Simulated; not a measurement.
## Sc2CS2 MXene under Zr2N(OH)2 MXene, AA: dipole of the cell against applied field, fitted and tested on a withheld row

System: Sc2CS2 MXene under Zr2N(OH)2 MXene, AA, 2 S, 2 Sc, 1 C, 2 H, 2 O, 2 Zr and 1 N in the cell. Cell as run: a = 3.340, b = 3.340, c = 32.157 Å, angles 90.0, 90.0, 120.0°, 12 atoms. From the study “Stack of Sc2CS2 MXene under Zr2N(OH)2 MXene, unshifted in a perpendicular field”.

Method: plane-wave DFT, PBE-D4, built-in PAW; response to a field along the normal, atoms held. The program's warnings: vacuum below Fermi, vacuum density over bound and xc potential rough in thin density. There is no gap over 0.03 eV, with or without the field. The first relaxation ran with spin and lost its moment, and the later runs have none; other magnetic states were not tried. Spin-orbit coupling is left out.

The table, with one value held back:

```
applied field (V/Å)  dipole of the cell (e·Å)
               -0.2                    0.0478
               -0.1                    0.1461
                  0                         ?
                0.1                    0.3396
                0.2                    0.4351
               0.35                    0.5769
```

**Question.** What dipole of the cell should the row at applied field = 0 V/Å hold? Fit a suitable law to the other rows.

**Law.** In a weak field the induced dipole is proportional to the field, so the points should lie on a straight line whose intercept is the permanent dipole. In symbols, p = c0 + c1 F, with dipole of the cell in e·Å.

**Fit.** Least squares on 5 rows: the means are 0.07 for F and 0.3091 for the value; the sums about the means are Sxx = 0.198 and Sxy = 0.19054. So c1 = Sxy/Sxx = 0.962323 and c0 = 0.3091 − c1 × 0.07 = 0.241737.

```
applied field (V/Å)  computed      fit  computed − fit
               -0.2    0.0478  0.04927        -0.00147
               -0.1    0.1461  0.14550         0.00060
                0.1    0.3396  0.33797         0.00163
                0.2    0.4351  0.43420         0.00090
               0.35    0.5769  0.57855        -0.00165
```

The slope, 0.962 e Å²/V, is the response of the cell; times 14.40 eV Å it is a polarisability volume α of 13.9 Å³. Over the cell's area of 9.658 Å², 4πα/A = 18 Å, which in a slab model is d (1 − 1/ε).

**Prediction.** At applied field = 0 V/Å the law predicts 0.24174 e·Å. The computed value is 0.2432 e·Å, 0.00146 above the prediction (0.6 % of it). The row lies between fitted rows, so this is an interpolation. The miss is about equal to the rms residual of the fit, 0.00132.

Wall times in the study that this comes from, which may hold more runs than are used here (PBE-D4, Zr2Sc2H2CS2NO2, 12 atoms, k-mesh 18×18×1, cutoff 420 eV), all on 4 threads of Arm Neoverse V1, shared host:

| run | runs | wall time |
| --- | --- | --- |
| SCF, bands and DOS | 2 | 70 to 92 s each |
| SCF and bands | 4 | 65 to 86 s each |

[Logs are printed without paths, hosts, clocks, repeated set-up lines and the standing remarks that a program may print on its own settings, such as how far it seeks lower states.]

[Hosts, paths, dates, database ids (printed as entryN), source tags and the programs' standing remarks are cut or masked in the printed files.]

[Maps of the electrostatic potential energy from the program leave out the sawtooth potential of an applied field or a dipole correction, so their vacuum need not be flat; planar profiles and work functions include it.]
